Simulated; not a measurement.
# Simulated STM of Hf(0001)-(√3×√3)R30°-Cl, fcc site, part 2 of 4

What would an STM show on Hf(0001)-(√3×√3)R30°-Cl, fcc site at several biases?

Plane-wave DFT, LDA, built-in PAW (the session's first sound run).

So far, work function, upper face (eV): step 2 (relaxing the slab) 4.15.

**3. Band densities for the images**

This step: plane-wave DFT, LDA, built-in PAW; Tersoff-Hamann images.

In the Tersoff-Hamann model the current follows the density of the states between the Fermi level and the bias, at the tip's place. That density is a faint tail, so the mesh is dense, empty bands are added and converged tightly, and narrow windows give the spectrum.

Input file input.yaml:

```yaml
crystal:
  lattice:
    - [5.5425625842, 0.0, 0.0]
    - [2.7712812921, 4.8, 0.0]
    - [0.0, 0.0, 26.7305330047]
  atoms:
    - { symbol: Hf, position: [0.0, 0.3333333333, 0.3179884216] }
    - { symbol: Hf, position: [0.3333333333, 0.6666666667, 0.3179884216] }
    - { symbol: Hf, position: [0.6666666667, 0.0, 0.3179884216] }
    - { symbol: Hf, position: [1.7e-09, 0.0, 0.4126816326] }
    - { symbol: Hf, position: [0.3333333333, 0.3333333317, 0.4126816326] }
    - { symbol: Hf, position: [0.666666665, 0.6666666683, 0.4126816326] }
    - { symbol: Hf, position: [0.0046887648, 0.3286445685, 0.5063673291] }
    - { symbol: Hf, position: [0.3333333333, 0.6713554315, 0.5063673291] }
    - { symbol: Hf, position: [0.6619779018, 0.0, 0.5063673291] }
    - { symbol: Hf, position: [-0.012923705, 0.0, 0.5925842384] }
    - { symbol: Hf, position: [0.3333333333, 0.3462570384, 0.5925842384] }
    - { symbol: Hf, position: [0.6795903717, 0.6537429616, 0.5925842384] }
    - { symbol: Cl, position: [0.3333333333, 1.0, 0.6562550161] }
kpoints:
  mp_grid: { grid: [12, 12, 1] }
hamiltonian:
  xc: lda
scf:
  occupations: { method: fermi_dirac, width: 0.05 }
  convergence: { dr2_threshold: 1.0e-09 }
  n_extra_bands: 26
efield:
  axis: 3
  dipole_correction: true
  ramp_position: 0.97
  ramp_width: 0.06
output:
  band_densities:
    - { e_range: [-0.1, 0] }
    - { e_range: [-0.5, 0] }
    - { e_range: [-1.0, 0] }
    - { e_range: [0, 0.1] }
    - { e_range: [0, 0.5] }
    - { e_range: [0, 1.0] }
    - { e_range: [-2.0, -1.8] }
    - { e_range: [-1.8, -1.6] }
    - { e_range: [-1.6, -1.4] }
    - { e_range: [-1.4, -1.2] }
    - { e_range: [-1.2, -1.0] }
    - { e_range: [-1.0, -0.8] }
    - { e_range: [-0.8, -0.6] }
    - { e_range: [-0.6, -0.4] }
    - { e_range: [-0.4, -0.2] }
    - { e_range: [-0.2, 0.0] }
    - { e_range: [0.0, 0.2] }
    - { e_range: [0.2, 0.4] }
    - { e_range: [0.4, 0.6] }
    - { e_range: [0.6, 0.8] }
    - { e_range: [0.8, 1.0] }
    - { e_range: [1.0, 1.2] }
    - { e_range: [1.2, 1.4] }
    - { e_range: [1.4, 1.6] }
    - { e_range: [1.6, 1.8] }
    - { e_range: [1.8, 2.0] }
  band_residual_tolerance: 0.0001
  dos: { projected: true, e_range: [-5, 4] }
  write_potential: true
  write_density: true
  volumetric_format: npy
```

Command:

```bash
$ dft run input.yaml --threads 4 --pin off --max-ram 6144MiB --backend cpu --events-out ev --progress --plain --runs-dir out
```

Numbers of over 12 decimals in the logs are rounded to 6 here.

The log of the run:

```text
[...]
Crystal: 13 atoms, lattice volume = 711.147 Å³
Basis set: ecut = 420 eV, 13961 PW (Γ)
Bands: 186, of which v1, the nominal top of the filled ones, is band 160 counted from 1 (159 counted from 0)
Symmetry: 6 space group operations
[...]
k-points: 19 of 144 (time reversal used)
[...]
SCF iter   1: F=—  HF=-186763.219540 eV  |F-HF|=—  |Δ(HF+E_count)|=         —  Δρ=8.92e-3  dr2=1.72e1  ethr=1.77e-3  p=0.092 e·Å  D=2.35e-2 V/Å  ΔV_dip=-0.63 eV  dr2_dipole=4.88e0  V_vac-E_F(+/−)=4.26/4.89 eV  ⟨swp⟩=6.2  Hψ=12701  notcnv=0  defer=34
[...]
SCF iter  13: F=-186762.899662 eV  HF=-186762.899662 eV  |F-HF|=1.75e-10  |Δ(HF+E_count)|=  1.16e-10  Δρ=1.06e-7  dr2=1.48e-10  ethr=1.00e-12  p=0.064 e·Å  D=1.63e-2 V/Å  ΔV_dip=-0.44 eV  dr2_dipole=2.46e-13  V_vac-E_F(+/−)=4.15/4.58 eV  ⟨swp⟩=3.1  Hψ=7571  notcnv=0
SCF 1 converged in 13 iterations: F = -186762.899662 eV  dr2 = 1.48e-10
[...]
NSCF: frozen V_eff on 19 k-points
efield: sawtooth ramp at fractional position 0.9700 (kept from the solve that this one continues, or follows in the run), width 0.0600; the density the first Hamiltonian is built on has a dipole p = 0.064 e·Å; the dipole correction subtracts the counter field D = 1.63e-2 V/Å, which shifts the + side's vacuum level by -0.44 eV against the − side's; the planar-averaged density in the ramp window peaks in size at 3.8e-7 e/Å³
[...]
SCF converged after 13 iterations
Free energy (F): -186762.899662 eV
[...]
Internal energy: -186762.745993 eV  (E = F + TS)
E sigma→0 (E₀):  -186762.822827 eV
Entropy (-TS):   -0.153669 eV (-11.821 meV/atom)
Fermi energy:    5.051729 eV
Dipole field:    D = 0.016294 V/Å  (p = 0.064037 e·Å, saw-weighted, corrected)
Work function:   Φ+ = 4.1475 eV   Φ− = 4.5831 eV
[...]
--- Band table (eV; the first three rows and the last of 19) ---
  k-point 0: bands = [... 156 lower, 5.0353, 5.1362, 5.1404, 5.1404, 5.2136, 5.2270, 5.2592, 5.4696, ... 22 higher]
  k-point 1: bands = [... 156 lower, 4.9512, 5.0321, 5.0903, 5.1293, 5.2552, 5.3105, 5.3604, 5.5450, ... 22 higher]
  k-point 2: bands = [... 156 lower, 4.8424, 4.9737, 5.0097, 5.0647, 5.2867, 5.4245, 5.4746, 5.4974, ... 22 higher]
  k-point 18: bands = [... 156 lower, 4.4303, 4.9865, 4.9865, 5.0645, 5.1341, 5.1341, 5.6253, 5.6487, ... 22 higher]
--- Band densities, each state counted as filled ---
  window                                       electrons  max residual (eV)  cut levels
  e_range: [-0.1, 0]                            1.916667             2.6e-6           0
  e_range: [-0.5, 0]                            6.930556             2.6e-6           0
  e_range: [-1, 0]                             15.750000             2.6e-6           0
  e_range: [0, 0.1]                             2.416667             1.5e-5           0
  e_range: [0, 0.5]                             7.944444             2.9e-5           0
  e_range: [0, 1]                              16.180556             4.5e-5           0
  e_range: [-2, -1.8]                           1.388889             1.7e-6           0
  e_range: [-1.8, -1.6]                         0.611111             1.6e-6           0
  e_range: [-1.6, -1.4]                         2.736111             1.8e-6           0
  e_range: [-1.4, -1.2]                         2.444444             1.7e-6           0
  e_range: [-1.2, -1]                           3.111111             1.6e-6           0
  e_range: [-1, -0.8]                           5.208333             2.0e-6           0
  e_range: [-0.8, -0.6]                         2.736111             1.6e-6           0
  e_range: [-0.6, -0.4]                         1.875000             1.5e-6           0
  e_range: [-0.4, -0.2]                         2.583333             2.1e-6           0
  e_range: [-0.2, 0]                            3.347222             2.6e-6           0
  e_range: [0, 0.2]                             3.194444             1.9e-5           0
  e_range: [0.2, 0.4]                           2.972222             2.9e-5           0
  e_range: [0.4, 0.6]                           3.861111             4.1e-5           0
  e_range: [0.6, 0.8]                           2.930556             2.2e-5           0
  e_range: [0.8, 1]                             3.222222             4.5e-5           0
  e_range: [1, 1.2]                             5.041667             1.5e-5           0
  e_range: [1.2, 1.4]                           5.027778             5.4e-6           0
  e_range: [1.4, 1.6]                           2.833333             4.9e-6           0
  e_range: [1.6, 1.8]                           2.291667             3.9e-6           0
  e_range: [1.8, 2]                             3.750000             4.4e-6           0
```

Wall time 3.8 min (4 threads of Arm Neoverse V2, shared host); peak memory 4.4 GiB; 15 min of CPU time.

In the SCF lines HF is the Harris–Foulkes energy and dr2 the Hartree energy of the density residual, in eV; the loop may stop once dr2 is under the threshold and the program's other checks hold. Hψ counts applications of the Hamiltonian.

This step gave:

- energy at zero smearing: -186762.8228 eV
- work function, upper face: 4.148 eV
- work function, lower face: 4.583 eV
- dipole along the normal: 0.06404 e·Å
- decay constant at -0.1 V: 1.183 Å⁻¹
- decay constant at -0.5 V: 1.179 Å⁻¹
- decay constant at -1 V: 1.203 Å⁻¹
- decay constant at +0.1 V: 1.149 Å⁻¹
- decay constant at +0.5 V: 1.109 Å⁻¹
- decay constant at +1 V: 1.075 Å⁻¹
- step between the vacuum levels: -0.4355 eV

Tip height over the top atom over a1 and a2. Constant current at the density 9.293e-07 e/Å^3, sample bias +0.1 V.

Ten even steps from '_' (3.70 Å) to '@' (4.11 Å):
```
%%##++==::..______....--==++**##%%%%%%%%
%%##**++--::..____..::--==++**##%%%%@@%%
%%%%##**==--::....::::--==++**##%%%%@@@@
@@%%%%##++==--::::::--==++****##%%@@@@@@
@@@@%%##**++====----==++++**####%%@@@@@@
@@@@@@%%##****++++++++++**####%%%%@@@@@@
@@@@@@@@%%####**********######%%%%@@@@@@
@@@@@@@@@@%%%%############%%%%%%%%@@@@@@
@@@@@@@@@@%%%%%%%%%%%%%%%%%%%%%%%%%%@@@@
%%%%@@@@@@@@%%%%%%%%%%%%@@@@@@@@%%%%%%%%
%%%%%%%%%%%%%%%%%%@@@@@@@@@@@@@@%%%%%%%%
##########%%%%%%%%@@@@@@@@@@@@@@@@%%%%##
**********######%%%%@@@@@@@@@@@@@@%%####
**++++++++++**####%%%%@@@@@@@@@@@@%%##**
++====----==++++**####%%@@@@@@@@@@%%##**
++==--::::::--==++****##%%@@@@@@@@%%%%##
**==--::....::::--==++**##%%%%@@@@%%%%##
**++--::..____..::--==++**##%%%%@@%%%%##
##++==::..______....--==++**##%%%%%%%%%%
##**++--::________..::--==++####%%%%%%%%
```
Columns: a1 from 0 to 0.95; rows upwards: a2 from 0 to 0.95.

Tip height over the top atom over a1 and a2. Constant current at the density 6.203e-05 e/Å^3, sample bias +0.5 V.

Ten even steps from '0' (2.09 Å) to '9' (2.68 Å):
```
76432223321013578888
87542112221123578888
88653100122234578899
98764200012345678999
99876421123445678999
99987643334456778999
99998765555667788999
99998877666777888999
99999888777888888889
88898888888889888888
77888888889999998887
66677788899999998877
55556677889999999876
43334456778999999876
42112344567899999876
42000123456789999876
53100122234578899886
54211222112357888887
64322233210135788887
75422233210024678888
```
Columns: a1 from 0 to 0.95; rows upwards: a2 from 0 to 0.95.

Tip height over the top atom over a1 and a2. Constant current at the density 1.160e-05 e/Å^3, sample bias -0.1 V.

Ten even steps from '0' (2.00 Å) to '9' (2.70 Å):
```
76542112210024678888
87642111121124578888
88753100122334678899
98865200023445678999
99876421123456778999
99987653334566788999
99998765555667788999
99998877667778888999
99999888778888888889
88999888888899988888
78888888889999998887
66777888899999998877
55556677889999999876
53334566788999999876
42112345677899999876
52000234456789999886
53100122334678899887
64211112112457888887
65421122100246788887
76432122100024678888
```
Columns: a1 from 0 to 0.95; rows upwards: a2 from 0 to 0.95.

Tip height over the top atom over a1 and a2. Constant current at the density 6.519e-05 e/Å^3, sample bias -1 V.

Ten even steps from '0' (2.21 Å) to '9' (2.67 Å):
```
65322234431002567887
76421123332112467888
87532001222113467898
98753100012223567899
99865310012234567899
99986532222345678899
99988654444456678899
99998876655666778899
99998887777777788889
88888888888888888888
77777788889999988877
65566677889999998876
44444566788999998865
32222345678899999865
31001223456789999865
31000122235678999875
32001222113467898875
42112333211246788876
53222344310025678876
64222344320013578887
```
Columns: a1 from 0 to 0.95; rows upwards: a2 from 0 to 0.95.

Density over a1 and a2. Constant height 4 Å over the top atom, sample bias +1 V.

Ten even steps from '0' (1.97 × 1e-6 e/Å³) to '9' (4.92 × 1e-6 e/Å³):
```
75431000001234577887
76532100001234567888
87643211111234567898
98764322112234567899
99876433223345678899
99987654434455678899
99988765555556778899
99998876666667778899
99998887777777888889
88888888888888888888
77777888889999988877
66666777889999998876
55555567788999998876
54434455678899999876
43322334567889999876
43221122345678999876
43211111234567898876
53210000123456788876
54310000012345778877
65321000001235678887
```
Columns: a1 from 0 to 0.95; rows upwards: a2 from 0 to 0.95.

The local density of states 4 A over the top atom by energy, zero at the Fermi level; values in e/(Å³ eV):

```
energy (eV)  mean over the cell  over Cl (atom 13)  over Hf (atom 10)
      -1.90              1.7e-7             5.7e-7             1.5e-7
      -1.70              3.0e-8             7.4e-8             2.7e-8
      -1.50              2.7e-7             9.6e-7             2.2e-7
      -1.30              2.0e-7             4.8e-7             1.9e-7
      -1.10              2.5e-7             2.7e-7             2.4e-7
      -0.90              6.2e-7             6.1e-7             5.6e-7
      -0.70              8.3e-7             8.7e-7             8.1e-7
      -0.50              1.5e-6             4.2e-7             1.5e-6
      -0.30              2.5e-6             7.8e-7             2.5e-6
      -0.10              3.0e-6             7.4e-7             3.0e-6
      -0.05              3.3e-6             7.5e-7             3.3e-6
       0.05              9.3e-6             5.0e-6             9.5e-6
       0.10              5.4e-6             2.8e-6             5.5e-6
       0.30              3.0e-6             1.2e-6             3.0e-6
       0.50              4.4e-6             2.0e-6             4.3e-6
       0.70              2.1e-6             1.5e-6             2.1e-6
       0.90              4.1e-6             2.3e-6             4.4e-6
       1.10              6.3e-6             4.7e-6             6.8e-6
       1.30              1.6e-5             1.5e-5             1.7e-5
       1.50              1.1e-5             1.0e-5             1.1e-5
       1.70              8.6e-6             5.3e-6             8.7e-6
       1.90              1.3e-5             7.1e-6             1.4e-5
```

States from -0.1 to 0 eV. Planar mean of the window's density against height over the top atom:

```
height over the top atom (Å)  planar mean of the window's density (e/Å³)
                        1.50                                      1.3e-4
                        1.75                                      6.9e-5
                        2.00                                      3.8e-5
                        2.25                                      2.1e-5
                        2.50                                      1.2e-5
                        2.75                                      6.4e-6
                        3.00                                      3.5e-6
                        3.25                                      1.9e-6
                        3.50                                      1.1e-6
                        3.75                                      5.9e-7
                        4.00                                      3.3e-7
                        4.25                                      1.8e-7
                        4.50                                      1.0e-7
                        4.75                                      5.6e-8
                        5.00                                      3.1e-8
                        5.25                                      1.7e-8
                        5.50                                      9.7e-9
                        5.75                                      5.4e-9
                        6.00                                      3.0e-9
                        6.25                                      1.7e-9
                        6.50                                     9.1e-10
                        6.75                                     4.8e-10
                        7.00                                     2.5e-10
                        7.25                                     1.3e-10
```

Projected DOS per atom over height of the atomic layer and energy from the Fermi level. Layers: Hf3 Hf3 Hf3 Hf3 Cl from below.

Ten even steps from '0' (0.06 states/eV) to '9' (2.39 states/eV), each cell a mean:
```
53240
43340
33220
65440
24660
66790
64340
95330
84350
52240
56450
55650
43330
12210
23540
33330
12210
12310
11100
01000
00000
00000
```
Columns: height of the atomic layer (Å) from 8.5 to 17.5 (not evenly spaced); rows upwards: energy from the Fermi level (eV) from -4.97 to 3.15.

Band density in the ca plane at fractional y = 0.000, with atoms of Hf and Cl within 0.2 Å of it.

Values in units of 1e-2 Å⁻³, 8 rows by 16 columns, each cell a mean:
```
1.0 0.7 1.0 0.8 0.6 0.3 0.5 0.8 0.4 0.1 0.0 0.0 0.0 0.0 0.0 0.0
1.7 0.3 0.5 0.8 0.7 0.6 0.5 0.8 0.5 0.1 0.0 0.0 0.0 0.0 0.0 0.0
1.4 0.3 0.4 0.7 0.6 1.0 0.4 0.7 0.4 0.1 0.0 0.0 0.0 0.0 0.0 0.0
1.3 0.3 0.4 0.6 0.5 0.8 0.4 0.5 0.2 0.0 0.0 0.0 0.0 0.0 0.0 0.0
0.6 0.3 0.4 0.3 0.3 0.2 0.2 0.2 0.1 0.2 0.0 0.0 0.0 0.0 0.0 0.0
0.5 0.3 0.4 0.2 0.2 0.1 0.1 0.1 0.1 0.4 0.0 0.0 0.0 0.0 0.0 0.0
0.7 0.5 0.7 0.5 0.6 0.2 0.3 0.6 0.2 0.2 0.0 0.0 0.0 0.0 0.0 0.0
0.9 0.8 1.0 0.9 0.8 0.2 0.5 1.1 0.3 0.1 0.0 0.0 0.0 0.0 0.0 0.0
```
Columns run along c (16.0 Å, from fractional 0.33 to 0.92 of the cell), rows up along a (5.5 Å). Atoms in or near the plane, at fractional coordinates: Hf at (0.41, 0.00), Hf at (0.51, 0.66), Hf at (0.59, 0.99), Cl at (0.66, 0.33).

Band density in the ca plane at fractional y = 0.000, with atoms of Hf and Cl within 0.2 Å of it.

Ten steps, logarithmic in the rise over the least value, from '0' (0.000 Å⁻³) to '9' (0.072 Å⁻³), each cell a mean:
```
88888888887776656778977765421000000000000000
88877778877777666778887765421100000000000000
99866677777777667778887765421100000000000000
99866667777777777777777765321000000000000000
99866667777778887677777654321000000000000000
99866667777777887667776543210000000000000000
98765666666777886667765432110000000000000000
87665666666666666666654323321000000000000000
76655666555555555555543345642100000000000000
76555665544444555555433446753100000000000000
76655665544445555555433467753100000000000000
77666666556666655566654566642000000000000000
87776787667776666677775555421000000000000000
88777888788777666788887554321000000000000000
88888988888876656788887654321000000000000000
```
Columns run along c (16.0 Å, from fractional 0.33 to 0.92 of the cell), rows up along a (5.5 Å). Atoms in or near the plane, at fractional coordinates: Hf at (0.41, 0.00), Hf at (0.51, 0.66), Hf at (0.59, 0.99), Cl at (0.66, 0.33).

Band density in the ca plane at fractional y = 0.000, with atoms of Hf and Cl within 0.2 Å of it.

Values in Å⁻³, 8 rows by 16 columns, each cell a mean:
```
0.06 0.07 0.08 0.07 0.06 0.06 0.06 0.09 0.06 0.01 0.00 0.00 0.00 0.00 0.00 0.00
0.10 0.06 0.08 0.06 0.06 0.06 0.06 0.07 0.04 0.01 0.00 0.00 0.00 0.00 0.00 0.00
0.10 0.08 0.08 0.06 0.07 0.09 0.06 0.06 0.03 0.01 0.00 0.00 0.00 0.00 0.00 0.00
0.07 0.05 0.06 0.05 0.07 0.08 0.04 0.04 0.01 0.00 0.00 0.00 0.00 0.00 0.00 0.00
0.03 0.03 0.03 0.03 0.03 0.03 0.03 0.02 0.01 0.02 0.00 0.00 0.00 0.00 0.00 0.00
0.03 0.02 0.02 0.02 0.02 0.03 0.02 0.01 0.02 0.03 0.00 0.00 0.00 0.00 0.00 0.00
0.04 0.03 0.07 0.04 0.05 0.05 0.05 0.05 0.02 0.01 0.00 0.00 0.00 0.00 0.00 0.00
0.06 0.07 0.11 0.08 0.07 0.07 0.08 0.10 0.04 0.01 0.00 0.00 0.00 0.00 0.00 0.00
```
Columns run along c (16.0 Å, from fractional 0.33 to 0.92 of the cell), rows up along a (5.5 Å). Atoms in or near the plane, at fractional coordinates: Hf at (0.41, 0.00), Hf at (0.51, 0.66), Hf at (0.59, 0.99), Cl at (0.66, 0.33).

By hand: a state at energy E under a flat barrier decays with κ = 0.512 √(barrier in eV) Å⁻¹. For the window at +0.1 V the mean barrier is 4.15 − (+0.05) = 4.10 eV, so κ = 1.04 Å⁻¹ for states at the zone centre; the fit gives 1.15 Å⁻¹. It is larger, as for states with momentum along the surface, which decay faster.

Over the biases and setpoints the corrugation runs from 0.42 to 0.90 Å.

(Part 2 of 4 ends here.)

[Logs are printed without paths, hosts, clocks, repeated set-up lines and the standing remarks that a program may print on its own settings, such as how far it seeks lower states.]

[Hosts, paths, dates, database ids (printed as entryN), source tags and the programs' standing remarks are cut or masked in the printed files.]
